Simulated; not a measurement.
# Generalised stacking fault on (111) (shuffle set) of a GaAs-GaSb solid solution (48 atoms): cheaper and dearer calculations compared, part 3 of 3

One fixed geometry of generalised stacking fault on (111) (shuffle set) of a GaAs-GaSb solid solution (48 atoms) is solved on a ladder of settings. A setting counts as converged where the r.m.s. difference of forces stays under 1 % of the r.m.s. force.

Kohn-Sham DFT, PBE, PAW (set soft_2), plane waves.

The cell: 24 Ga, 10 Sb and 14 As. The host structure and its lattice constant were typed by rule, without a check against the phase diagram. No spin–orbit coupling is included.

So far. Step 9 (Functional r2SCAN (500 eV)): Forces differ from the reference by 46 meV/Å r.m.s., 8.4 % of their size; the pressure by -2.5 GPa. It took 2.8 min and 9 cycles; the reference's time can't be set against it, since the two runs asked for unlike analyses. Step 10 (Support functions medium): Forces differ from the reference by 0.43 meV/Å r.m.s., 0.081 % of their size, well within a tolerance of 1 %; the energy by -1.5 meV/atom.

## (12) The reference in detail

The comparisons rest on this run, so its electronic structure is set out here.

Neighbours are counted within 2.98 Å (Ga-As), 3.05 Å (Ga-Sb), cutoffs set anew for this text.

Length of the force by element and coordination:

| element | coordination | atoms | mean length of the force (eV/Å) | spread | least | most |
| --- | --- | --- | --- | --- | --- | --- |
| As | all | 14 | 0.193 | 0.0784 | 0.0673 | 0.367 |
| As | 3 | 2 | 0.189 | 0.0094 | 0.179 | 0.198 |
| As | 4 | 12 | 0.194 | 0.0846 | 0.0673 | 0.367 |
| Ga | all | 24 | 1.20 | 0.358 | 0.0997 | 1.67 |
| Ga | 3 | 4 | 1.27 | 0.0975 | 1.15 | 1.40 |
| Ga | 4 | 20 | 1.19 | 0.388 | 0.0997 | 1.67 |
| Sb | all | 10 | 0.472 | 0.385 | 0.113 | 1.39 |
| Sb | 3 | 2 | 1.20 | 0.187 | 1.01 | 1.39 |
| Sb | 4 | 8 | 0.291 | 0.108 | 0.113 | 0.441 |

Löwdin charges by element and coordination (they lack the spilled electrons, 0.022 e an atom on average):

| element | coordination | atoms | mean charge (e) | spread | least | most |
| --- | --- | --- | --- | --- | --- | --- |
| As | all | 14 | -0.0271 | 0.0347 | -0.113 | 0.0049 |
| As | 3 | 2 | -0.110 | 0.0029 | -0.113 | -0.107 |
| As | 4 | 12 | -0.0132 | 0.0076 | -0.0241 | 0.0049 |
| Ga | all | 24 | -0.101 | 0.082 | -0.241 | 0.0512 |
| Ga | 3 | 4 | -0.146 | 0.0456 | -0.225 | -0.113 |
| Ga | 4 | 20 | -0.0919 | 0.0846 | -0.241 | 0.0512 |
| Sb | all | 10 | 0.388 | 0.0522 | 0.276 | 0.445 |
| Sb | 3 | 2 | 0.290 | 0.0144 | 0.276 | 0.304 |
| Sb | 4 | 8 | 0.412 | 0.019 | 0.393 | 0.445 |

Density of states as counts of states in windows of 1 eV (from the Fermi level), total and the larger projections:

| from (eV) | to (eV) | total | Ga p | As p | Sb p | Ga s | As s | Ga d |
| --- | --- | --- | --- | --- | --- | --- | --- | --- |
| -18 | -16 | 0.0 | 0.0 | 0.0 | 0.0 | 0.0 | 0.0 | 0.0 |
| -16 | -15 | 80.7 | 0.1 | 0.1 | 0.2 | 0.0 | 0.2 | 79.9 |
| -15 | -14 | 159.3 | 0.1 | 0.3 | 0.1 | 0.0 | 0.4 | 158.3 |
| -14 | -13 | 0.0 | 0.0 | 0.0 | 0.0 | 0.0 | 0.0 | 0.0 |
| -13 | -12 | 0.7 | 0.0 | 0.0 | 0.0 | 0.3 | 0.3 | 0.0 |
| -12 | -11 | 12.0 | 2.0 | 0.2 | 0.2 | 2.7 | 5.2 | 0.2 |
| -11 | -10 | 23.7 | 5.1 | 0.3 | 0.4 | 2.9 | 10.7 | 0.5 |
| -10 | -9 | 11.5 | 2.9 | 0.2 | 0.1 | 1.0 | 1.8 | 0.2 |
| -9 | -8 | 0.1 | 0.0 | 0.0 | 0.0 | 0.0 | 0.0 | 0.0 |
| -8 | -7 | 1.0 | 0.1 | 0.1 | 0.3 | 0.5 | 0.0 | 0.0 |
| -7 | -6 | 24.4 | 1.8 | 5.0 | 4.8 | 11.4 | 0.7 | 0.0 |
| -6 | -5 | 11.2 | 1.1 | 2.5 | 1.9 | 4.2 | 0.7 | 0.0 |
| -5 | -4 | 7.3 | 1.1 | 1.7 | 1.4 | 2.0 | 0.4 | 0.0 |
| -4 | -3 | 25.1 | 8.6 | 7.9 | 5.8 | 1.6 | 0.5 | 0.1 |
| -3 | -2 | 30.8 | 10.6 | 11.9 | 6.6 | 0.9 | 0.2 | 0.1 |
| -2 | -1 | 29.1 | 9.0 | 12.3 | 6.9 | 0.4 | 0.1 | 0.1 |
| -1 | 0 | 15.2 | 3.6 | 6.5 | 3.9 | 0.6 | 0.2 | 0.1 |
| 0 | 1 | 7.6 | 2.5 | 1.3 | 1.2 | 1.7 | 0.4 | 0.0 |
| 1 | 2 | 16.3 | 5.1 | 2.5 | 1.9 | 3.6 | 1.2 | 0.0 |
| 2 | 3 | 27.1 | 8.0 | 5.2 | 3.3 | 5.5 | 1.4 | 0.0 |
| 3 | 4 | 25.8 | 13.0 | 3.7 | 2.3 | 2.0 | 0.8 | 0.0 |
| 4 | 5 | 34.2 | 16.5 | 5.3 | 3.6 | 1.9 | 0.6 | 0.0 |

The curve was stored every 0.100 eV, coarse against its broadening of 0.08 eV, so these counts are rough.

The stored curve holds about 432 of the 672 electrons; the rest, give or take the few that broadening carries across the Fermi level, lie in deeper levels below its range.

The levels nearest the highest filled one (over half full), pooled over k-points and spins:

| level less the highest filled one (eV) | occupation |
| --- | --- |
| -0.133 | 1.9 |
| -0.100 | 1.82 |
| -0.0696 | 1.69 |
| -0.0322 | 1.44 |
| -0.0069 | 1.21 |
| 0 | 1.14 |
| 0.0452 | 0.703 |
| 0.157 | 0.11 |
| 0.203 | 0.045 |
| 0.355 | 0.002 |
| 0.401 | 0.001 |
| 0.675 | 0 |

Valence density in the ca plane at fractional y = 0.000, with atoms of Ga and As and Sb within 0.2 Å of it. It is the smooth field of the valence electrons, not physical close to the nuclei.

Values in e/Å³, 12 rows by 16 columns, each cell a mean:
```
 0  0  0  0  6  1  1  2  0  0  0  0  0  0  0  0
 0  0  0  0 13  3  3 11  0  0  0  0  0  0  1  0
 0  0  0  0  1  0  1  3  0  0  0  0  0  0 14  5
 0  0  0  0  0  0  0  0  0  0  0  0  0  0  3  1
 0  0  0  0  0  0  0  0  0  0  0  0  0  0  0  0
 0  0  0  0  0  0  0  0  0  0  0  0  0  0  0  0
 0  0  0  0  7  1  1  2  0  0  0  0  0  0  0  0
 0  0  0  0 13  3  3 15  0  0  0  0  0  0  1  0
 0  0  0  0  0  0  1  3  0  0  0  0  0  0 14  5
 0  0  0  0  0  0  0  0  0  0  0  0  0  0  3  2
 0  0  0  0  0  0  0  0  0  0  0  0  0  0  0  0
 0  0  0  0  0  0  0  0  0  0  0  0  0  0  0  0
```
Columns run along c (16.0 Å, from fractional 0.21 to 1.00 of the cell), rows up along a (8.3 Å). Atoms in or near the plane, at fractional coordinates: Ga at (0.94, 0.27), Ga at (0.94, 0.77), Ga at (0.44, 0.39), As at (0.56, 0.36), Ga at (0.44, 0.89), Sb at (0.56, 0.86).

Electrostatic potential energy in the ca plane at fractional y = 0.000, with atoms of Ga and As and Sb within 0.2 Å of it. With pseudopotentials it is smooth inside the atoms' cores, unlike the true potential.

Ten even steps from '0' (-15 eV) to '9' (12 eV), each cell a mean:
```
99999999986200378631147899999988999987778999
99999999984000046300004899999999999998877889
99999999985000036100002799999999999998743468
99999999986200146300001799999999999998400027
98899999988643578510003799999999999997200005
88888999988777889863347899999999999998300005
87778899877788999988778899999899999998620026
88788899876688999999888899988788899998865568
98888999887788999999887889887677889988778899
99999999988788999999888899886667889987678999
99999999998655789988888999987777889987678999
99999999986200378743368999998888899988778999
99999999984000047526536999999999999998877899
99999999985000037359954899999999999998753478
99999999997200157449953899999999999998400027
98899999998643578733425899999999999997300005
88888999998888899975568999999999999998300004
87778899988889999998888999999999999998620026
88778899988889999999888899998888999998765568
98888999988889999999887889998778899988778889
99999999998888999998888899988777889987678999
99999999998756789877778899998888889987678999
```
Columns run along c (16.0 Å, from fractional 0.21 to 1.00 of the cell; values clipped at the 3rd and 97th percentile), rows up along a (8.3 Å). Atoms in or near the plane, at fractional coordinates: Ga at (0.94, 0.27), Ga at (0.94, 0.77), Ga at (0.44, 0.39), As at (0.56, 0.36), Ga at (0.44, 0.89), Sb at (0.56, 0.86).

Mean Löwdin charges: As -0.03, Ga -0.10, Sb +0.39 e. Charges this small depend on the projection, at times even in sign. Just under the Fermi level the largest share is As p (40 % of the projected weight), just over it Ga p (31 % of the projected weight).

## (13) Structure statistics

These statistics describe the geometry on which the runs were made.

Density 5.46 g/cm³, 24.96 Å³ an atom.

g(r), total and by pair (bins of 0.2 Å):

| r (Å) | total | Ga-Ga | Ga-As | Ga-Sb | As-As | As-Sb | Sb-Sb |
| --- | --- | --- | --- | --- | --- | --- | --- |
| 2.50 | 5.95 | 0.00 | 12.00 | 11.80 | 0.00 | 0.00 | 0.00 |
| 2.70 | 0.00 | 0.00 | 0.00 | 0.00 | 0.00 | 0.00 | 0.00 |
| 2.90 | 0.00 | 0.00 | 0.00 | 0.00 | 0.00 | 0.00 | 0.00 |
| 3.10 | 0.00 | 0.00 | 0.00 | 0.00 | 0.00 | 0.00 | 0.00 |
| 3.30 | 0.31 | 0.00 | 0.53 | 0.74 | 0.00 | 0.00 | 0.00 |
| 3.50 | 0.26 | 0.52 | 0.00 | 0.00 | 0.00 | 0.80 | 0.74 |
| 3.70 | 0.00 | 0.00 | 0.00 | 0.00 | 0.00 | 0.00 | 0.00 |
| 3.90 | 0.00 | 0.00 | 0.00 | 0.00 | 0.00 | 0.00 | 0.00 |
| 4.10 | 6.40 | 12.80 | 0.00 | 0.00 | 13.45 | 13.00 | 11.20 |
| 4.30 | 0.24 | 0.00 | 0.37 | 0.62 | 0.00 | 0.00 | 0.00 |
| 4.50 | 0.06 | 0.08 | 0.00 | 0.10 | 0.00 | 0.16 | 0.00 |
| 4.70 | 0.27 | 0.54 | 0.00 | 0.00 | 0.23 | 0.48 | 1.33 |
| 4.90 | 4.45 | 0.00 | 9.25 | 8.35 | 0.00 | 0.00 | 0.00 |
| 5.10 | 0.00 | 0.00 | 0.00 | 0.00 | 0.00 | 0.00 | 0.00 |
| 5.30 | 0.12 | 0.00 | 0.10 | 0.43 | 0.00 | 0.00 | 0.00 |
| 5.50 | 0.22 | 0.44 | 0.00 | 0.00 | 0.33 | 0.23 | 1.27 |
| 5.70 | 0.00 | 0.00 | 0.00 | 0.00 | 0.00 | 0.00 | 0.00 |
| 5.90 | 1.48 | 2.91 | 0.08 | 0.00 | 2.99 | 3.29 | 1.67 |
| 6.10 | 0.43 | 0.17 | 0.55 | 0.88 | 0.13 | 0.27 | 0.00 |
| 6.30 | 2.65 | 0.17 | 5.10 | 5.15 | 0.00 | 0.09 | 0.74 |
| 6.50 | 0.01 | 0.00 | 0.03 | 0.00 | 0.00 | 0.00 | 0.00 |
| 6.70 | 0.30 | 0.00 | 0.57 | 0.62 | 0.00 | 0.00 | 0.00 |
| 6.90 | 0.21 | 0.42 | 0.00 | 0.00 | 0.21 | 0.65 | 0.20 |
| 7.10 | 3.87 | 7.70 | 0.00 | 0.00 | 8.35 | 7.45 | 7.40 |
| 7.30 | 0.16 | 0.03 | 0.35 | 0.26 | 0.00 | 0.00 | 0.00 |
| 7.50 | 1.77 | 0.71 | 2.90 | 2.73 | 0.53 | 0.86 | 0.69 |
| 7.70 | 0.77 | 0.00 | 1.64 | 1.40 | 0.00 | 0.00 | 0.00 |
| 7.90 | 0.52 | 0.39 | 0.69 | 0.83 | 0.46 | 0.05 | 0.00 |

Bonds by pair of elements; cutoffs follow the first minimum of g(r), held within bounds set by covalent radii, and pairs that aren't listed don't count as bonded (cutoffs were set anew for this text, so counts can differ from the run's own analysis):

| pair A-B | cutoff (Å) | bonds | mean length (Å) | spread (Å) | shortest (Å) | B about A | A about B |
| --- | --- | --- | --- | --- | --- | --- | --- |
| Ga-As | 2.98 | 54 | 2.53 | 0.015 | 2.50 | 2.25 | 3.86 |
| Ga-Sb | 3.05 | 38 | 2.53 | 0.015 | 2.50 | 1.58 | 3.8 |

How many atoms have how many bonded neighbours:

| element | mean | 3 | 4 |
| --- | --- | --- | --- |
| As | 3.86 | 2 | 12 |
| Ga | 3.83 | 4 | 20 |
| Sb | 3.8 | 2 | 8 |

Rings of the network by King's shortest-path rule, up to 12 atoms, one path for each pair of neighbours; H, halogens, alkali and alkaline-earth atoms are left out, and the last column divides by all other atoms, bonded or not:

| ring size (atoms) | rings | per network atom |
| --- | --- | --- |
| 6 | 84 | 1.75 |

With the cutoffs above, 86 % of As atoms have 4, 83 % of Ga atoms have 4 and 80 % of Sb atoms have 4 bonded neighbours. All rings counted have 6 atoms.

The surroundings of Ga27, whose charge lies farthest from its element's mean, nearest first, numbered as they follow in the input and with coordinates relative to it.

| atom | x | y | z | distance (Å) | bonds | Löwdin charge (e) | Fx | Fy | Fz (eV/Å) |
| --- | --- | --- | --- | --- | --- | --- | --- | --- | --- |
| Ga27 | 0.00 | 0.00 | 0.00 | 0.00 | 4 | 0.05 | 0.22 | 0.10 | -0.12 |
| As8 | 0.02 | -2.37 | -0.86 | 2.52 | 4 | -0.01 | 0.06 | -0.04 | 0.19 |
| As24 | -2.04 | 1.21 | -0.85 | 2.52 | 4 | 0.00 | 0.04 | 0.07 | 0.08 |
| As28 | 0.04 | 0.02 | 2.52 | 2.52 | 4 | -0.02 | -0.13 | -0.10 | 0.14 |
| As12 | 2.10 | 1.22 | -0.85 | 2.57 | 4 | -0.01 | -0.12 | -0.20 | 0.10 |
| Ga25 | -2.03 | -3.55 | -0.03 | 4.09 | 4 | -0.04 | -0.12 | -0.02 | -1.02 |
| Ga15 | -4.09 | 0.02 | -0.02 | 4.09 | 4 | -0.04 | -0.15 | -0.02 | -1.23 |
| Ga41 | -2.05 | -1.19 | 3.36 | 4.11 | 4 | -0.24 | 1.16 | 0.79 | -0.31 |
| Ga29 | 0.02 | 2.40 | 3.35 | 4.12 | 4 | -0.04 | 0.99 | -0.62 | 0.52 |
| Ga33 | 2.09 | -1.18 | 3.36 | 4.13 | 4 | -0.04 | -0.99 | -0.63 | 0.38 |

The column of bonds counts only the pairs Ga-As within 2.98 Å, Ga-Sb within 3.05 Å; other neighbours, such as metal atoms beside each other in a compound, aren't counted, and periodic images can show an atom twice.

## (14) What came out

```json
{
  "free energy per atom": "-4658.9166 eV/atom",
  "density": "5.46 g/cm³",
  "pressure": "3.489 GPa",
  "r.m.s. force component": "0.5407 eV/Å",
  "wall time of the 9 DFT runs": "25 min"
}
```

In words: Tightening the reference moves its forces by 0.013 % with a cutoff of 600 eV, 3.9 % with the k-mesh 3×3×2 and 0.001 % with the preset high at the same cutoff, so it isn't converged in k-sampling. Of the other numerical variants, support functions medium (0.081 %), support functions low (0.085 %) and cutoff 350 eV (0.19 %) stay within 1 % of the reference; Γ point alone (27 %) lies over 1 %. The change to functional r2SCAN (500 eV) moves the forces by 46 meV/Å r.m.s. (8.4 %). At 48 atoms the fastest of the runs at a preset level, support functions low, takes roughly 2.2 times the time of plane waves (whose run also made extra analyses, so the like-for-like ratio is larger), in 16 SCF cycles against 9. Differences between support functions and plane waves include what basis error the plane-wave run still has.

10 levels are partly filled, by over 2 % (on the run's k-points): no clear gap opens at this level. With the cutoffs above, 86 % of As atoms have 4, 83 % of Ga atoms have 4 and 80 % of Sb atoms have 4 bonded neighbours.

**Limits.** The geometry was built by rule, was displaced at random and isn't relaxed at this level: its force components are 0.54 eV/Å r.m.s. The pressure of 3.5 GPa belongs to a cell and atoms that aren't relaxed at this level.

Wall times in the study that this comes from, which may hold more runs than are used here (Ga12Sb5As7, 48 atoms), all on 4 threads of Arm Neoverse V1, shared host:

| run | level | k-mesh | cutoff | runs | wall time |
| --- | --- | --- | --- | --- | --- |
| SCF and DOS | PBE | 2×2×1 | 420 eV | 2 | 95 s to 1.7 min each |
| SCF and DOS | PBE | 2×2×1 | 350 eV | 1 | 71 s |
| SCF and DOS | PBE | 2×2×1 | 600 eV | 1 | 2.6 min |
| SCF and DOS | PBE | 3×3×2 | 420 eV | 1 | 7.1 min |
| SCF | PBE, low-accuracy support functions | 2×2×1 | 420 eV | 1 | 3.5 min |
| SCF and DOS (altered settings) | PBE | 1×1×1 | 420 eV | 1 | 22 s |
| SCF and DOS | r2SCAN | 2×2×1 | 500 eV | 1 | 2.8 min |
| SCF | PBE, medium-accuracy support functions | 2×2×1 | 420 eV | 1 | 4 min |

[Logs are printed without paths, hosts, clocks, repeated set-up lines and the standing remarks that a program may print on its own settings, such as how far it seeks lower states.]

[Hosts, paths, dates, database ids (printed as entryN), source tags and the programs' standing remarks are cut or masked in the printed files.]
